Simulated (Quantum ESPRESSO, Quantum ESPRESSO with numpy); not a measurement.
Entries from a set of simulations; values are calculated unless marked as measured.

```
! title: Si (2H polytype, cell built by hand): band edges, effective masses and transport
! method: DFT PBEsol, scalar-relativistic, plane waves, GBRV ultrasoft pseudopotentials
! program: Quantum ESPRESSO 7.5 and Quantum ESPRESSO with numpy post-processing
! settings of one run: cutoff 40 Ry, 9×9×6 k-mesh, Gaussian occupations, smearing width 0.002 Ry, SCF threshold 1.00e-11 Ry
! cost: 6 runs, 1.7 min in all on 4 MPI ranks of Intel Xeon Platinum 8488C (Sapphire Rapids), shared host (the runs of this entry)
! notes: This is not the structure that Si takes at ambient pressure and room temperature (diamond type); it is a model or a phase of other conditions. Semilocal functionals usually give gaps that are too small, and light masses that are too light along with them. The cell was built by hand with ideal stacking and relaxed free-standing, without a substrate.
! gap: 0.297 eV, indirect
! valence-band maximum: Γ
! conduction-band minimum: M
! electron masses (mₑ): 0.107, 1.06, 1.1
! electron valleys: 3
! hole masses along [100], from the top branch down (mₑ): 0.566, 0.127
! hole masses along [001], from the top branch down (mₑ): 0.556, 0.556
! Seebeck coefficient at 300 K, n-type 1e19 cm⁻³ (x, y, z): -312, -312, -318 µV/K
! Seebeck coefficient at 300 K, p-type 1e19 cm⁻³ (x, y, z): 246, 246, 243 µV/K
CELL_PARAMETERS angstrom
3.82396 0.00000 0.00000
-1.91198 3.31165 0.00000
0.00000 0.00000 6.32254
ATOMIC_POSITIONS crystal
Si 0.33333 0.66667 0.56300
Si 0.66667 0.33333 0.06300
Si 0.33333 0.66667 0.93700
Si 0.66667 0.33333 0.43700
```

[Launcher and loader lines and one remark on files are left out of these logs.]

[Logs are printed without paths, hosts, clocks, repeated set-up lines and the standing remarks that a program may print on its own settings, such as how far it seeks lower states.]

[Hosts, paths, dates, database ids (printed as entryN), source tags and the programs' standing remarks are cut or masked in the printed files.]
